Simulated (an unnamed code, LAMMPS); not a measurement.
# How settings change the result for Li+ FSI- in diglyme and tetrahydrofuran at 350 K (144 atoms), part 2 of 2

Aim: see how far forces, energy, pressure and gap of Li+ FSI- in diglyme and tetrahydrofuran at 350 K (144 atoms) move when the settings change, and what each change costs. A setting counts as converged where the r.m.s. difference of forces stays under 1 % of the r.m.s. force.

unnamed code; Kohn-Sham DFT, PBE+D3(BJ), PAW (set soft_2), plane waves.

The cell: 38 C, 18 O, 82 H, 1 N, 2 S, 2 F and 1 Li. The network of contacts between molecules at the start is that of the classical potential that made the cell. The density was typed from a rule of thumb and may lie off the real one at this temperature. Sampling is at Γ alone, for a cell whose shortest periodic width is 12 Å.

So far. Step 7 (Support functions low): Forces differ from the reference by 5.9 meV/Å r.m.s., 0.60 % of their size, within a tolerance of 1 %; the energy by -4.1 meV/atom and the pressure by -0.023 GPa. It took 2.2 min and 13 cycles; the reference's time can't be set against it, since the two runs asked for unlike analyses. Step 8 (With crystal.symmetry.detect = false and …): Forces differ from the reference by 0.008 meV/Å r.m.s., 8.0e-4 % of their size, well within a tolerance of 1 %.

### Step 10. What the reference run shows

With the settings judged, the reference run is read for its physics.

Neighbours are counted within 1.34 Å (H-C), 1.85 Å (C-C), 1.73 Å (C-O), 1.88 Å (O-S), 2.52 Å (O-Li), 1.98 Å (F-S), 1.98 Å (S-N).

Length of the force by element and coordination:

| element | coordination | atoms | mean length of the force (eV/Å) | spread | least | most |
| --- | --- | --- | --- | --- | --- | --- |
| C | all | 38 | 2.19 | 0.840 | 1.08 | 5.14 |
| F | all | 2 | 1.66 | 0.276 | 1.38 | 1.93 |
| H | all | 82 | 1.13 | 0.561 | 0.185 | 3.70 |
| Li | all | 1 | 0.480 | 0 | 0.480 | 0.480 |
| N | all | 1 | 0.366 | 0 | 0.366 | 0.366 |
| O | all | 18 | 1.62 | 0.760 | 0.337 | 3.22 |
| O | 1 | 3 | 1.78 | 0.736 | 0.802 | 2.57 |
| O | 2 | 12 | 1.55 | 0.817 | 0.337 | 3.22 |
| O | 3 | 3 | 1.76 | 0.438 | 1.34 | 2.37 |
| S | all | 2 | 1.96 | 0.127 | 1.83 | 2.09 |

Löwdin charges by element and coordination (they lack the spilled electrons, 0.038 e an atom on average):

| element | coordination | atoms | mean charge (e) | spread | least | most |
| --- | --- | --- | --- | --- | --- | --- |
| C | all | 38 | -0.15 | 0.102 | -0.313 | -0.0357 |
| F | all | 2 | -0.411 | 0.0145 | -0.426 | -0.397 |
| H | all | 82 | 0.185 | 0.0179 | 0.142 | 0.225 |
| Li | all | 1 | 0.781 | 0 | 0.781 | 0.781 |
| N | all | 1 | -0.846 | 0 | -0.846 | -0.846 |
| O | all | 18 | -0.442 | 0.161 | -0.772 | -0.311 |
| O | 1 | 3 | -0.731 | 0.0091 | -0.744 | -0.723 |
| O | 2 | 12 | -0.386 | 0.118 | -0.772 | -0.311 |
| O | 3 | 3 | -0.378 | 8.0e-4 | -0.379 | -0.377 |
| S | all | 2 | 2.44 | 0.0083 | 2.43 | 2.45 |

Density of states as counts of states in windows of 1 eV (from the Fermi level), total and the larger projections:

| from (eV) | to (eV) | total | C p | H s | C s |
| --- | --- | --- | --- | --- | --- |
| -14 | -13 | 16.7 | 1.4 | 3.5 | 8.8 |
| -13 | -12 | 8.9 | 0.7 | 1.7 | 3.1 |
| -12 | -11 | 6.7 | 1.0 | 1.9 | 2.5 |
| -11 | -10 | 10.4 | 2.1 | 2.3 | 2.6 |
| -10 | -9 | 25.8 | 7.1 | 6.2 | 6.7 |
| -9 | -8 | 3.8 | 1.0 | 0.4 | 0.1 |
| -8 | -7 | 37.4 | 18.5 | 6.3 | 0.5 |
| -7 | -6 | 31.1 | 13.9 | 5.3 | 0.5 |
| -6 | -5 | 39.3 | 17.4 | 8.3 | 0.5 |
| -5 | -4 | 32.0 | 14.9 | 7.8 | 0.3 |
| -4 | -3 | 41.6 | 20.3 | 8.8 | 0.3 |
| -3 | -2 | 32.7 | 10.8 | 5.8 | 0.2 |
| -2 | -1 | 17.4 | 2.2 | 2.5 | 0.1 |
| -1 | 0 | 13.9 | 1.5 | 2.4 | 0.1 |
| 0 | 1 | 1.3 | 0.2 | 0.2 | 0.0 |
| 1 | 3 | 0.0 | 0.0 | 0.0 | 0.0 |
| 3 | 4 | 2.0 | 0.2 | 0.8 | 0.4 |
| 4 | 5 | 16.6 | 2.1 | 4.7 | 1.7 |

With fixed occupations the program's Fermi level is the highest filled level; weight inside the gap is the broadening of levels at its edges.

Between -26 and -14 eV lie 51 more states.

Not all projections were asked for or kept, so they needn't add up to the total.

The levels nearest the highest filled one (over half full), pooled over k-points and spins:

| level less the highest filled one (eV) | occupation |
| --- | --- |
| -0.701 | 2 |
| -0.693 | 2 |
| -0.553 | 2 |
| -0.516 | 2 |
| -0.270 | 2 |
| 0 | 2 |
| 3.73 | 0 |
| 4.21 | 0 |
| 4.26 | 0 |
| 4.37 | 0 |
| 4.46 | 0 |
| 4.48 | 0 |

Valence density in the bc plane at fractional x = 0.441, with atoms of C and O and H and Li within 0.2 Å of it. It is the smooth field of the valence electrons, not physical close to the nuclei.

Values in e/Å³, 13 rows by 16 columns, each cell a mean:
```
0.1 0.0 0.0 0.0 0.5 1.6 1.4 0.3 0.0 0.2 1.2 1.4 0.9 0.1 0.0 0.1
0.0 0.0 0.0 0.1 1.6 2.7 0.7 0.1 0.0 0.1 0.3 0.2 0.1 0.0 0.0 0.0
0.0 0.0 0.0 0.1 2.0 3.2 1.2 0.5 0.1 0.0 0.0 0.0 0.0 0.0 0.0 0.0
0.0 0.0 0.0 0.0 0.1 0.9 1.5 0.7 0.1 0.0 0.0 0.0 0.0 0.0 0.0 0.0
0.0 0.0 0.0 0.0 0.1 0.3 0.3 0.1 0.1 0.0 0.0 0.1 0.1 0.1 0.1 0.0
0.0 0.0 0.0 0.0 0.0 0.0 0.0 0.0 0.0 0.0 0.0 0.0 0.1 0.2 0.8 0.3
0.0 0.0 0.0 0.0 0.0 0.0 0.0 0.0 0.0 0.0 0.0 0.0 0.0 0.2 0.8 0.3
0.0 0.1 0.0 0.0 0.1 0.1 0.2 0.2 0.1 0.0 0.0 0.0 0.0 0.1 0.1 0.0
0.1 0.6 0.4 0.1 0.3 1.1 0.4 0.1 0.0 0.0 0.0 0.0 0.0 0.4 0.1 0.0
0.1 0.2 0.3 0.5 0.6 0.8 0.4 0.1 0.0 0.0 0.0 0.1 0.3 3.5 0.4 0.3
0.6 0.1 0.1 0.6 0.5 0.1 0.1 0.0 0.1 0.3 0.5 0.6 0.2 0.1 0.4 1.4
1.0 0.4 0.1 0.1 0.1 0.0 0.0 0.0 0.3 1.3 1.7 1.0 0.2 0.0 0.1 0.9
0.8 0.1 0.0 0.0 0.5 0.7 0.3 0.1 0.0 0.2 1.1 1.4 0.6 0.1 0.1 0.6
```
Columns run along b (11.6 Å), rows up along c (11.6 Å). Atoms in or near the plane, at fractional coordinates: C at (0.40, 0.75), O at (0.31, 0.83), C at (0.37, 0.95), H at (0.30, 0.01), H at (0.99, 0.02), H at (0.10, 0.33), C at (0.70, 0.99), C at (0.66, 0.11), H at (0.57, 0.12), Li at (0.84, 0.27).

Electrostatic potential energy in the bc plane at fractional x = 0.441, with atoms of C and O and H and Li within 0.2 Å of it. With pseudopotentials it is smooth inside the atoms' cores, unlike the true potential.

Ten even steps from '0' (-37 eV) to '9' (6 eV), each cell a mean:
```
899999999640017999998400145899998
999999999850016999985455789999999
999999999632468999998789999999999
999999997100588999999999999999999
999999998200336899999999999999999
999999999874000689999999999999999
999999999986102789999999999999999
999999999986678899999999989999999
999999999998899999999999989999999
999999999999999999999999999998899
999999999999999999999999999986579
999999999999999999999999999985379
999999999999999999999999999998899
999999999999999999999999999999999
999899999988899999999999999999999
997358999876789999999999998888999
998468998754689999999999985336899
999989988865789999999999984115899
999999876888899999999999887567877
689999988999999999988667899999743
258999999999999998324002799999863
147899999999999998433002799999973
578999999889999999988545789999986
279999998316678999998510267999983
```
Columns run along b (11.6 Å; values clipped at the 3rd and 97th percentile), rows up along c (11.6 Å). Atoms in or near the plane, at fractional coordinates: C at (0.40, 0.75), O at (0.31, 0.83), C at (0.37, 0.95), H at (0.30, 0.01), H at (0.99, 0.02), H at (0.10, 0.33), C at (0.70, 0.99), C at (0.66, 0.11), H at (0.57, 0.12), Li at (0.84, 0.27).

Mean Löwdin charges: C -0.15, F -0.41, H +0.18, Li +0.78, N -0.85, O -0.44 e (they miss 1.5 % of the electrons, so they add up to more than the cell's charge).

### Step 11. Structure statistics

These statistics describe the geometry on which the runs were made.

Density 1.02 g/cm³, 10.74 Å³ an atom.

Pair distribution functions g(r), in bins of 0.2 Å:

| r (Å) | total | H-H | H-C | H-O | H-F | H-S | H-Li |
| --- | --- | --- | --- | --- | --- | --- | --- |
| 1.00 | 2.69 | 0.00 | 8.95 | 0.00 | 0.00 | 0.00 | 0.00 |
| 1.20 | 1.39 | 0.00 | 4.63 | 0.00 | 0.00 | 0.00 | 0.00 |
| 1.40 | 1.16 | 0.00 | 0.00 | 0.00 | 0.00 | 0.00 | 0.00 |
| 1.60 | 0.55 | 0.40 | 0.00 | 0.00 | 0.00 | 0.00 | 0.00 |
| 1.80 | 0.81 | 2.50 | 0.00 | 0.00 | 0.00 | 0.00 | 0.00 |
| 2.00 | 1.04 | 0.27 | 0.81 | 4.67 | 0.00 | 0.00 | 0.00 |
| 2.20 | 1.50 | 0.88 | 2.74 | 1.53 | 0.00 | 0.00 | 0.00 |
| 2.40 | 1.00 | 1.36 | 0.24 | 0.70 | 0.00 | 0.00 | 1.23 |
| 2.60 | 0.83 | 1.00 | 0.80 | 1.10 | 1.11 | 0.00 | 0.00 |
| 2.80 | 0.86 | 0.97 | 1.10 | 0.96 | 0.47 | 0.00 | 1.99 |
| 3.00 | 0.81 | 1.08 | 0.65 | 0.78 | 1.69 | 0.00 | 0.85 |
| 3.20 | 0.95 | 0.86 | 1.13 | 1.19 | 1.44 | 0.72 | 3.00 |
| 3.40 | 0.88 | 0.78 | 1.17 | 0.87 | 0.32 | 0.98 | 1.25 |
| 3.60 | 0.78 | 1.09 | 0.51 | 0.74 | 0.28 | 0.59 | 1.73 |
| 3.80 | 0.88 | 1.18 | 0.77 | 0.49 | 0.25 | 1.06 | 0.50 |
| 4.00 | 0.94 | 1.15 | 1.06 | 0.71 | 0.47 | 1.42 | 0.47 |
| 4.20 | 0.89 | 0.77 | 0.93 | 1.03 | 0.64 | 2.12 | 0.41 |
| 4.40 | 1.06 | 0.92 | 1.03 | 1.21 | 1.55 | 1.37 | 1.14 |
| 4.60 | 1.01 | 0.98 | 0.91 | 0.99 | 1.78 | 0.54 | 1.06 |
| 4.80 | 0.99 | 0.87 | 1.00 | 1.03 | 1.13 | 0.65 | 0.64 |
| 5.00 | 0.99 | 1.04 | 0.95 | 0.90 | 0.89 | 0.89 | 1.21 |
| 5.20 | 1.08 | 1.05 | 1.06 | 0.97 | 0.98 | 1.11 | 2.21 |
| 5.40 | 1.08 | 1.11 | 1.04 | 0.90 | 0.90 | 1.42 | 1.02 |
| 5.60 | 1.02 | 0.97 | 1.04 | 1.06 | 1.44 | 0.83 | 0.25 |

Bonds by pair of elements; cutoffs follow the first minimum of g(r), held within bounds set by covalent radii, and pairs that aren't listed don't count as bonded:

| pair A-B | cutoff (Å) | bonds | mean length (Å) | spread (Å) | shortest (Å) | B about A | A about B |
| --- | --- | --- | --- | --- | --- | --- | --- |
| H-C | 1.34 | 82 | 1.09 | 0.032 | 1.01 | 1 | 2.16 |
| C-C | 1.85 | 21 | 1.51 | 0.043 | 1.44 | 1.10 | 1.10 |
| C-O | 1.73 | 28 | 1.43 | 0.033 | 1.35 | 0.737 | 1.56 |
| O-S | 1.88 | 4 | 1.43 | 0.009 | 1.41 | 0.222 | 2 |
| O-Li | 2.52 | 4 | 2.00 | 0.086 | 1.91 | 0.222 | 4 |
| F-S | 1.98 | 2 | 1.57 | 0.012 | 1.56 | 1 | 1 |
| S-N | 1.98 | 2 | 1.58 | 0.001 | 1.58 | 1 | 2 |

How many atoms have how many bonded neighbours:

| element | mean | 1 | 2 | 3 | 4 |
| --- | --- | --- | --- | --- | --- |
| C | 4 | 0 | 0 | 0 | 38 |
| F | 1 | 2 | 0 | 0 | 0 |
| H | 1 | 82 | 0 | 0 | 0 |
| Li | 4 | 0 | 0 | 0 | 1 |
| N | 2 | 0 | 1 | 0 | 0 |
| O | 2 | 3 | 12 | 3 | 0 |
| S | 4 | 0 | 0 | 0 | 2 |

Rings of the network by King's shortest-path rule, up to 12 atoms, one path for each pair of neighbours; H, halogens, alkali and alkaline-earth atoms are left out, and the last column divides by all other atoms, bonded or not:

| ring size (atoms) | rings | per network atom |
| --- | --- | --- |
| 5 | 5 | 0.085 |

Counting bonds as in the table, all C atoms have 4, all F atoms have 1, all H atoms have 1 and all Li atoms have 4 bonded neighbours. All rings counted have 5 atoms.

Local excerpt of 9 atoms (numbers count through the whole input) about N135, the only N atom; x, y, z are measured from there.

| atom | x | y | z | distance (Å) | bonds | Löwdin charge (e) | Fx | Fy | Fz (eV/Å) |
| --- | --- | --- | --- | --- | --- | --- | --- | --- | --- |
| N135 | 0.00 | 0.00 | 0.00 | 0.00 | 2 | -0.85 | 0.06 | -0.20 | -0.30 |
| S140 | 0.93 | 1.14 | 0.58 | 1.58 | 4 | 2.45 | 1.76 | 0.36 | 1.06 |
| S136 | -1.51 | 0.42 | 0.19 | 1.58 | 4 | 2.43 | -1.67 | -0.61 | 0.44 |
| F139 | -2.20 | -0.90 | -0.29 | 2.40 | 1 | -0.40 | 0.11 | -1.93 | -0.01 |
| F143 | 0.75 | 0.97 | 2.14 | 2.47 | 1 | -0.43 | -0.50 | -0.28 | 1.26 |
| O142 | 0.50 | 2.46 | 0.33 | 2.53 | 1 | -0.74 | -1.38 | 2.06 | -0.69 |
| O141 | 2.33 | 0.95 | 0.47 | 2.56 | 1 | -0.73 | 0.98 | -1.36 | -1.04 |
| O137 | -2.10 | 1.27 | -0.79 | 2.58 | 2 | -0.77 | 0.11 | 1.97 | -1.27 |
| O138 | -2.01 | 0.61 | 1.52 | 2.59 | 1 | -0.72 | 0.44 | -0.02 | 0.67 |

The column of bonds counts only the pairs H-C within 1.34 Å, C-C within 1.85 Å, C-O within 1.73 Å, O-S within 1.88 Å, O-Li within 2.52 Å, F-S within 1.98 Å, S-N within 1.98 Å; other neighbours, such as metal atoms beside each other in a compound, aren't counted, and periodic images can show an atom twice.

### Step 12. Outcome

| Item | Value |
| --- | --- |
| free energy per atom | -174.0281 eV/atom |
| pressure | 2.965 GPa |
| r.m.s. force component | 0.976 eV/Å |
| gap (highest filled to lowest empty level) | 3.728 eV |
| wall time of the 6 DFT runs | 9.1 min |

What this shows: No finished run tests a higher cutoff or a denser k-mesh on its own, so convergence there is open. Of the numerical variants, crystal.symmetry.detect = false and scf.eigensolver.kind = "davidson" (8.0e-4 %) and support functions low (0.60 %) stay within 1 % of the reference. Among the changes of functional, dispersion, potentials or spin set against this reference, functional HSE06+D3(BJ) moves the forces most, by 252 meV/Å r.m.s. (26 %). At 144 atoms the run with support functions low takes roughly 7.6 times the time of plane waves (whose run also made extra analyses, so the like-for-like ratio is larger), in 13 SCF cycles against 10. Differences between support functions and plane waves include what basis error the plane-wave run still has. The gap changes by +1.50 eV with HSE06 (besides, the parameters of the dispersion term change with the functional).

The highest filled and lowest empty levels differ by 3.73 eV (at Γ alone); a semilocal functional tends to put such gaps too low. In a disordered cell it changes from sample to sample and from frame to frame. Counting bonds as in the table, all C atoms have 4, all F atoms have 1, all H atoms have 1 and all Li atoms have 4 bonded neighbours.

What to keep in mind: The force components of 0.98 eV/Å r.m.s. come partly from thermal motion and partly from the difference between the classical potential and DFT, above all in bond lengths inside molecules. The pressure of 3.0 GPa is that of one thermal frame, in which the classical model's bond lengths enter as well as the volume, without the kinetic term and with the strain of bonds inside molecules.

Wall times in the study that this comes from, which may hold more runs than are used here (LiH82C38S2NO18F2, 144 atoms), on shared hosts:

| program | run | level | k-mesh | cutoff | hardware | runs | wall time |
| --- | --- | --- | --- | --- | --- | --- | --- |
| unnamed code | SCF and DOS | PBE+D3(BJ) | 1×1×1 | 420 eV | 4 threads of Arm Neoverse V2 | 2 | 18 to 35 s each |
| unnamed code | SCF and DOS | HSE06+D3(BJ) | 1×1×1 | 420 eV | 4 threads of Arm Neoverse V2 | 1 | 4.1 min |
| unnamed code | SCF and DOS | PBE+D3(BJ) | 1×1×1 | 1050 eV | 4 threads of Arm Neoverse V2 | 1 | 95 s |
| unnamed code | SCF and DOS | PBEsol+D3(BJ) | 1×1×1 | 420 eV | 4 threads of Arm Neoverse V2 | 1 | 17 s |
| unnamed code | SCF and DOS | PBE+D3(BJ), low-accuracy support functions | 1×1×1 | 420 eV | 4 threads of Arm Neoverse V2 | 1 | 2.2 min |

[Logs are printed without paths, hosts, clocks, repeated set-up lines and the standing remarks that a program may print on its own settings, such as how far it seeks lower states.]

[Hosts, paths, dates, database ids (printed as entryN), source tags and the programs' standing remarks are cut or masked in the printed files.]
